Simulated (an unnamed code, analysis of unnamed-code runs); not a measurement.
# Li2O (Fm-3m): the host for defect calculations, part 3 of 3

Aim: the runs on the perfect crystal Li2O (Fm-3m) that a defect calculation needs first.

unnamed code; plane-wave PAW DFT, PBE; single point of the host's primitive cell on a dense mesh (the session's first sound run).

So far: The starting structure; Primitive cell on a dense mesh; Self-consistent run; Defect free supercell relaxed from its symmetric sites.

## 5. Defect free supercell relaxed from displaced atoms

This step: plane-wave PAW DFT, PBE; relaxation of the defect-free supercell from random displacements, a test of the host's stability (unnamed code).

File pristine.rattled/input.yaml:

```yaml
crystal:
  lattice:
    - [0.0, 6.9386015106, 6.9386015106]
    - [6.9386015106, 0.0, 6.9386015106]
    - [11.5643358511, 11.5643358511, 0.0]
  atoms:
    - { symbol: Li, position: [0.25, 0.25, 0.15] }
    - { symbol: Li, position: [0.0833333333, 0.0833333333, 0.05] }
    - { symbol: O, position: [0.0, 0.0, 0.0] }
    - { symbol: Li, position: [0.25, 0.25, 0.35] }
    - { symbol: Li, position: [0.0833333333, 0.0833333333, 0.25] }
    - { symbol: O, position: [0.0, 0.0, 0.2] }
    - { symbol: Li, position: [0.25, 0.25, 0.55] }
    - { symbol: Li, position: [0.0833333333, 0.0833333333, 0.45] }
    - { symbol: O, position: [0.0, 0.0, 0.4] }
    - { symbol: Li, position: [0.25, 0.25, 0.75] }
    - { symbol: Li, position: [0.0833333333, 0.0833333333, 0.65] }
    - { symbol: O, position: [0.0, 0.0, 0.6] }
    - { symbol: Li, position: [0.25, 0.25, 0.95] }
    - { symbol: Li, position: [0.0833333333, 0.0833333333, 0.85] }
    - { symbol: O, position: [0.0, 0.0, 0.8] }
    - { symbol: Li, position: [0.25, 0.5833333333, 0.15] }
    - { symbol: Li, position: [0.0833333333, 0.4166666667, 0.05] }
    - { symbol: O, position: [0.0, 0.3333333333, 0.0] }
    - { symbol: Li, position: [0.25, 0.5833333333, 0.35] }
    - { symbol: Li, position: [0.0833333333, 0.4166666667, 0.25] }
    - { symbol: O, position: [0.0, 0.3333333333, 0.2] }
    - { symbol: Li, position: [0.25, 0.5833333333, 0.55] }
    - { symbol: Li, position: [0.0833333333, 0.4166666667, 0.45] }
    - { symbol: O, position: [0.0, 0.3333333333, 0.4] }
    - { symbol: Li, position: [0.25, 0.5833333333, 0.75] }
    - { symbol: Li, position: [0.0833333333, 0.4166666667, 0.65] }
    - { symbol: O, position: [0.0, 0.3333333333, 0.6] }
    - { symbol: Li, position: [0.25, 0.5833333333, 0.95] }
    - { symbol: Li, position: [0.0833333333, 0.4166666667, 0.85] }
    - { symbol: O, position: [0.0, 0.3333333333, 0.8] }
[... 99 atom lines left out ...]
    - { symbol: Li, position: [0.9166666667, 0.9166666667, 0.75] }
    - { symbol: Li, position: [0.75, 0.75, 0.65] }
    - { symbol: O, position: [0.6666666667, 0.6666666667, 0.6] }
    - { symbol: Li, position: [0.9166666667, 0.9166666667, 0.95] }
    - { symbol: Li, position: [0.75, 0.75, 0.85] }
    - { symbol: O, position: [0.6666666667, 0.6666666667, 0.8] }
basis:
  ecutwfc: 420
  xc_grid: 2
hamiltonian:
  xc: pbe
kpoints:
  mp_grid: { grid: [1, 1, 1] }
scf:
  occupations: { method: fermi_dirac, width: 0.01 }
  max_iter: 80
output:
  forces: true
relax:
  f_tol: 0.01
  max_steps: 120
  random_displacement: { amplitude: 0.08, seed: 57 }
checkpoint:
  write: "../pristine.rattled.run"
  compress: false
  write_wavefunctions: false
  write_every: 100000
```

On the command line:

```console
dft run input.yaml --threads 4 --pin off --max-ram 14131MiB --backend cpu --events-out ev --progress --plain --runs-dir out
```

Numbers of over 12 decimals in the logs are rounded to 6 here.

The program printed:

```text
[...]
Crystal: 135 atoms, lattice volume = 1113.511 Å³
Basis set: ecut = 420 eV, 21843 PW (Γ), exchange–correlation on 144×144×240 points (8 copies of the dense FFT grid, shifted against one another)
Bands: 405, of which v1, the nominal top of the filled ones, is band 270 counted from 1 (269 counted from 0)
Symmetry: 1 space group operations
k-points: 1
[...]
SCF iter   1: F=—  HF=-44090.440911 eV  |F-HF|=—  |Δ(HF+E_count)|=         —  Δρ=8.87e-4  dr2=7.17e-3  ethr=1.77e-3  ⟨swp⟩=6.0  Hψ=1760  notcnv=0  defer=73
[...]
SCF iter   6: F=-44090.431655 eV  HF=-44090.431655 eV  |F-HF|=1.04e-7  |Δ(HF+E_count)|=   2.19e-7  Δρ=3.29e-6  dr2=2.11e-7  ethr=3.80e-10  ⟨swp⟩=2.0  Hψ=929  notcnv=0
SCF 1 converged in 6 iterations: F = -44090.431655 eV  dr2 = 2.11e-7
[...]
relax step   1: F+E_penalty+E_count = -44090.43165505 eV  Δ(F+E_penalty+E_count) = +0.000e0 eV  max|allowed force component| = 1.053e0 eV/Å  Δτ_max = 0.0000 Å  (6 SCF iters, dr2 threshold 2.50e-6 eV, accepted)
[... the SCF cycles and remarks between the steps are left out from here to the last step ...]
relax step   2: F+E_penalty+E_count = -44092.17853132 eV  Δ(F+E_penalty+E_count) = -1.747e0 eV  max|allowed force component| = 6.114e-1 eV/Å  Δτ_max = 0.0577 Å  (6 SCF iters, dr2 threshold 6.93e-5 eV, accepted)
relax step   3: F+E_penalty+E_count = -44093.29497961 eV  Δ(F+E_penalty+E_count) = -1.116e0 eV  max|allowed force component| = 1.654e-2 eV/Å  Δτ_max = 0.0765 Å  (6 SCF iters, dr2 threshold 2.34e-5 eV, accepted)
relax step   4: F+E_penalty+E_count = -44093.29498170 eV  Δ(F+E_penalty+E_count) = -2.091e-6 eV  max|allowed force component| = 1.654e-2 eV/Å  Δτ_max = 0.0000 Å  (6 SCF iters, accepted)
relax step   5: F+E_penalty+E_count = -44093.26628417 eV  Δ(F+E_penalty+E_count) = +2.870e-2 eV  max|allowed force component| = 4.754e-2 eV/Å  Δτ_max = 0.0111 Å  (6 SCF iters, rejected (line search))
SCF iter   1: F=—  HF=-44093.295927 eV  |F-HF|=—  |Δ(HF+E_count)|=         —  Δρ=1.24e-3  dr2=1.01e-2  ethr=1.87e-5  ⟨swp⟩=3.0  Hψ=842  notcnv=0  defer=128
[...]
SCF iter   6: F=-44093.296136 eV  HF=-44093.296136 eV  |F-HF|=9.05e-9  |Δ(HF+E_count)|=   4.67e-8  Δρ=8.54e-7  dr2=4.82e-9  ethr=1.85e-11  ⟨swp⟩=3.0  Hψ=860  notcnv=0
SCF 6 converged in 6 iterations: F = -44093.296136 eV  dr2 = 4.82e-9
relax step   6: F+E_penalty+E_count = -44093.29613604 eV  Δ(F+E_penalty+E_count) = -1.154e-3 eV  max|allowed force component| = 6.594e-3 eV/Å  Δτ_max = 0.0047 Å  (6 SCF iters, accepted)
SCF converged after 6 iterations
Free energy (F): -44093.296136 eV
[...]
Internal energy: -44093.296136 eV  (E = F + TS)
E sigma→0 (E₀):  -44093.296136 eV
Fermi energy:    5.536760 eV
[...]
--- Forces (eV/Å), atoms counted from 1 ---
  atom   1  Li    -0.00097012    -0.00407196    -0.00029464
  atom   2  Li    -0.00185953    -0.00411457     0.00110164
  atom   3  O      0.00095333     0.00258398    -0.00167488
  atom   4  Li    -0.00278021    -0.00120839     0.00030146
  atom   5  Li    -0.00044750     0.00195746    -0.00149392
  atom   6  O      0.00446618     0.00372314    -0.00192687
  atom   7  Li     0.00261162     0.00191201     0.00134899
  atom   8  Li     0.00207775    -0.00058256    -0.00102058
  atom   9  O     -0.00380211    -0.00203893     0.00160076
  atom  10  Li     0.00313060     0.00132371    -0.00047957
  atom  11  Li     0.00261923     0.00151973     0.00013129
  atom  12  O     -0.00228782    -0.00296231     0.00089404
  atom  13  Li    -0.00013483     0.00032371     0.00085273
  atom  14  Li    -0.00158319     0.00069573     0.00042125
  atom  15  O     -0.00270666    -0.00078034     0.00145582
  atom  16  Li    -0.00165632    -0.00565438     0.00148523
  atom  17  Li    -0.00108127    -0.00224086     0.00213192
  atom  18  O      0.00659397     0.00276594    -0.00096331
  atom  19  Li     0.00014065     0.00077511    -0.00092707
  atom  20  Li    -0.00173303    -0.00044329     0.00150042
  atom  21  O      0.00327220     0.00329140    -0.00205706
  atom  22  Li     0.00025849    -0.00254875    -0.00104673
  atom  23  Li    -0.00251871     0.00124334    -0.00107544
  atom  24  O      0.00265469    -0.00297125    -0.00123734
  atom  25  Li     0.00382772     0.00258791    -0.00005113
  atom  26  Li     0.00026218     0.00515460    -0.00066308
  atom  27  O     -0.00153806    -0.00382869     0.00061747
  atom  28  Li    -0.00300689     0.00070528     0.00150659
  atom  29  Li    -0.00017532    -0.00160783     0.00183120
  atom  30  O     -0.00061703    -0.00075356     0.00179708
  atom  31  Li    -0.00126775    -0.00503726     0.00368347
  atom  32  Li    -0.00398586    -0.00581211     0.00025589
  atom  33  O      0.00254555     0.00231980    -0.00530418
  atom  34  Li     0.00175028     0.00078299     0.00102354
  atom  35  Li    -0.00152239     0.00140793     0.00100820
  atom  36  O      0.00338981     0.00352974    -0.00252241
  atom  37  Li     0.00096932     0.00220195    -0.00271932
  atom  38  Li     0.00098450    -0.00218728    -0.00013859
  atom  39  O     -0.00099309    -0.00205350     0.00196238
  atom  40  Li    -0.00246323    -0.00118118    -0.00363944
[...]
atom 124  Li     0.00371690    -0.00474728    -0.00218649
  atom 125  Li     0.00006441    -0.00084808     0.00053588
  atom 126  O      0.00069349     0.00202371    -0.00285884
  atom 127  Li    -0.00071134     0.00490937    -0.00154995
  atom 128  Li     0.00024305     0.00336467    -0.00362997
  atom 129  O     -0.00123056     0.00002396     0.00166316
  atom 130  Li     0.00177185    -0.00088872    -0.00061424
  atom 131  Li    -0.00065704    -0.00088557    -0.00312600
  atom 132  O     -0.00193007    -0.00326453     0.00174750
  atom 133  Li     0.00086195    -0.00434890     0.00258958
  atom 134  Li    -0.00176927    -0.00057191    -0.00014430
  atom 135  O     -0.00219378     0.00263379     0.00244463
  max |Σ_I F_I| component: 1.38e-5 eV/Å
--- Relaxed structure (6 steps of the walk, 5 accepted, 0 SCFs on fresh bases) ---
  F+E_penalty+E_count = -44093.29613604 eV   max|allowed force component| = 6.594e-3 eV/Å
  atoms:
    - { symbol: Li, position: [0.250126, 0.250312, 0.149731] }
    - { symbol: Li, position: [0.083653, 0.083658, 0.049491] }
    - { symbol: O, position: [7.606857804271037e-5, 0.000346, -0.000409] }
    - { symbol: Li, position: [0.249901, 0.250312, 0.349832] }
    - { symbol: Li, position: [0.083478, 0.084003, 0.249296] }
    - { symbol: O, position: [0.000125, 0.000321, 0.199557] }
    - { symbol: Li, position: [0.249955, 0.250151, 0.549753] }
    - { symbol: Li, position: [0.083626, 0.083683, 0.449393] }
    - { symbol: O, position: [6.711210939636597e-5, 0.000326, 0.399602] }
    - { symbol: Li, position: [0.249937, 0.250310, 0.749678] }
    - { symbol: Li, position: [0.083530, 0.083648, 0.649427] }
    - { symbol: O, position: [8.088376831875616e-5, 0.000355, 0.599583] }
    - { symbol: Li, position: [0.250065, 0.250224, 0.949717] }
    - { symbol: Li, position: [0.083284, 0.083915, 0.849454] }
    - { symbol: O, position: [7.901142017353925e-5, 0.000335, 0.799596] }
    - { symbol: Li, position: [0.250126, 0.583354, 0.149847] }
    - { symbol: Li, position: [0.083517, 0.416962, 0.049457] }
    - { symbol: O, position: [9.457510347068987e-5, 0.333622, -0.000437] }
    - { symbol: Li, position: [0.249973, 0.583710, 0.349644] }
    - { symbol: Li, position: [0.083400, 0.417045, 0.249467] }
    - { symbol: O, position: [7.962883682557931e-5, 0.333678, 0.199551] }
    - { symbol: Li, position: [0.250133, 0.583477, 0.549870] }
    - { symbol: Li, position: [0.083435, 0.417205, 0.449473] }
    - { symbol: O, position: [0.000130, 0.333635, 0.399593] }
    - { symbol: Li, position: [0.249907, 0.583464, 0.749644] }
    - { symbol: Li, position: [0.083393, 0.417245, 0.649349] }
    - { symbol: O, position: [8.70581224049205e-5, 0.333683, 0.599575] }
    - { symbol: Li, position: [0.249765, 0.583652, 0.949823] }
    - { symbol: Li, position: [0.083473, 0.416940, 0.849509] }
    - { symbol: O, position: [4.658036496249518e-5, 0.333685, 0.799583] }
    - { symbol: Li, position: [0.250067, 0.916688, 0.149864] }
    - { symbol: Li, position: [0.083615, 0.750378, 0.049579] }
    - { symbol: O, position: [0.000128, 0.667006, -0.000446] }
    - { symbol: Li, position: [0.249906, 0.916899, 0.349686] }
    - { symbol: Li, position: [0.083385, 0.750459, 0.249353] }
    - { symbol: O, position: [9.689316542921267e-5, 0.666998, 0.199567] }
    - { symbol: Li, position: [0.250083, 0.916982, 0.549682] }
    - { symbol: Li, position: [0.083624, 0.750243, 0.449552] }
    - { symbol: O, position: [8.956504077578531e-5, 0.666999, 0.399593] }
    - { symbol: Li, position: [0.250012, 0.917099, 0.749786] }
    - { symbol: Li, position: [0.083351, 0.750670, 0.649321] }
    - { symbol: O, position: [5.3910375252319565e-5, 0.667028, 0.599598] }
    - { symbol: Li, position: [0.249922, 0.917049, 0.949666] }
    - { symbol: Li, position: [0.083659, 0.750416, 0.849268] }
    - { symbol: O, position: [2.4270360578115824e-5, 0.667032, 0.799589] }
    - { symbol: Li, position: [0.583392, 0.250043, 0.149783] }
    - { symbol: Li, position: [0.416720, 0.083733, 0.049521] }
    - { symbol: O, position: [0.333450, 0.000349, -0.000441] }
    - { symbol: Li, position: [0.583273, 0.250395, 0.349762] }
    - { symbol: Li, position: [0.416685, 0.083816, 0.249500] }
    - { symbol: O, position: [0.333448, 0.000358, 0.199558] }
    - { symbol: Li, position: [0.583505, 0.250260, 0.549568] }
    - { symbol: Li, position: [0.417025, 0.083766, 0.449357] }
    - { symbol: O, position: [0.333408, 0.000342, 0.399581] }
    - { symbol: Li, position: [0.583480, 0.250131, 0.749875] }
    - { symbol: Li, position: [0.416887, 0.083918, 0.649350] }
    - { symbol: O, position: [0.333387, 0.000345, 0.599617] }
    - { symbol: Li, position: [0.583194, 0.250331, 0.949667] }
    - { symbol: Li, position: [0.416804, 0.083819, 0.849367] }
    - { symbol: O, position: [0.333366, 0.000378, 0.799574] }
[...]
- { symbol: O, position: [0.333444, 0.333652, -0.000429] }
[...]
- { symbol: O, position: [0.333459, 0.333616, 0.199594] }
[...]
- { symbol: O, position: [0.333428, 0.333672, 0.399586] }
[...]
- { symbol: O, position: [0.333451, 0.333647, 0.599585] }
[...]
- { symbol: O, position: [0.333347, 0.333665, 0.799610] }
[...]
- { symbol: O, position: [0.333415, 0.667002, -0.000442] }
[...]
- { symbol: O, position: [0.333451, 0.666959, 0.199558] }
[...]
- { symbol: O, position: [0.333404, 0.666994, 0.399593] }
[...]
- { symbol: O, position: [0.333393, 0.666990, 0.599612] }
[...]
- { symbol: O, position: [0.333350, 0.667013, 0.799586] }
[...]
- { symbol: O, position: [0.666768, 0.000335, -0.000427] }
[...]
- { symbol: O, position: [0.666774, 0.000376, 0.199553] }
[...]
- { symbol: O, position: [0.666741, 0.000315, 0.399586] }
[...]
- { symbol: O, position: [0.666748, 0.000318, 0.599588] }
[...]
- { symbol: O, position: [0.666723, 0.000355, 0.799588] }
[...]
- { symbol: O, position: [0.666778, 0.333650, -0.000448] }
[...]
- { symbol: O, position: [0.666797, 0.333652, 0.199571] }
[...]
- { symbol: O, position: [0.666757, 0.333636, 0.399603] }
[...]
- { symbol: O, position: [0.666772, 0.333608, 0.599600] }
    - { symbol: Li, position: [0.916658, 0.583630, 0.949731] }
    - { symbol: Li, position: [0.750287, 0.417015, 0.849386] }
    - { symbol: O, position: [0.666765, 0.333646, 0.799581] }
    - { symbol: Li, position: [0.916471, 0.917176, 0.149702] }
    - { symbol: Li, position: [0.750042, 0.750454, 0.049419] }
    - { symbol: O, position: [0.666738, 0.667008, -0.000427] }
    - { symbol: Li, position: [0.917057, 0.916737, 0.349711] }
    - { symbol: Li, position: [0.750250, 0.750373, 0.249395] }
    - { symbol: O, position: [0.666763, 0.667017, 0.199575] }
    - { symbol: Li, position: [0.916494, 0.917171, 0.549660] }
    - { symbol: Li, position: [0.750178, 0.750626, 0.449326] }
    - { symbol: O, position: [0.666743, 0.667020, 0.399580] }
    - { symbol: Li, position: [0.916631, 0.916917, 0.749745] }
    - { symbol: Li, position: [0.750270, 0.750460, 0.649456] }
    - { symbol: O, position: [0.666716, 0.667017, 0.599603] }
    - { symbol: Li, position: [0.916884, 0.916569, 0.949837] }
    - { symbol: Li, position: [0.750082, 0.750540, 0.849449] }
    - { symbol: O, position: [0.666674, 0.667045, 0.799594] }
```

The job ended after 49 s (4 threads of Arm Neoverse V2, shared host; peak memory 1.6 GiB).

The steps of the relaxation:

| step | energy less that of the first step (eV) | largest force component (eV/Å) |
| --- | --- | --- |
| 1 | 0.0000 | 1.0531 |
| 2 | -1.7469 | 0.6114 |
| 3 | -2.8633 | 0.0165 |
| 4 | -2.8633 | 0.0165 |
| 5 | -2.8346 | 0.0475 |
| 6 | -2.8645 | 0.0066 |

Relaxation step 5 was tried and not accepted.

The relaxation ends 21 meV an atom lower than the displaced start, with a largest force component of 0.0066 eV/Å.

## 6. Summary of results

| Item | Value |
| --- | --- |
| supercell relaxed in its symmetry less the displaced and relaxed one | 0.001 eV |
| energy an atom at the zone centre alone less that on the dense mesh | 0.004 eV |

Step 5: The energy fell by 2.864 eV from the randomly displaced start; the atoms end within 0.005 Å of the sites as typed, once the mean shift is taken out. The displaced cell ends within 0.01 eV of the symmetric one relaxed in its symmetry, so no lower structure shows in this supercell. All at zero temperature.

[Logs are printed without paths, hosts, clocks, repeated set-up lines and the standing remarks that a program may print on its own settings, such as how far it seeks lower states.]

[Hosts, paths, dates, database ids (printed as entryN), source tags and the programs' standing remarks are cut or masked in the printed files.]

[Runs of the host that timed out are not shown.]

[For some hosts the program warned that the k-mesh of the response run may be too coarse for force constants and the static dielectric constant; such warnings are not always shown.]
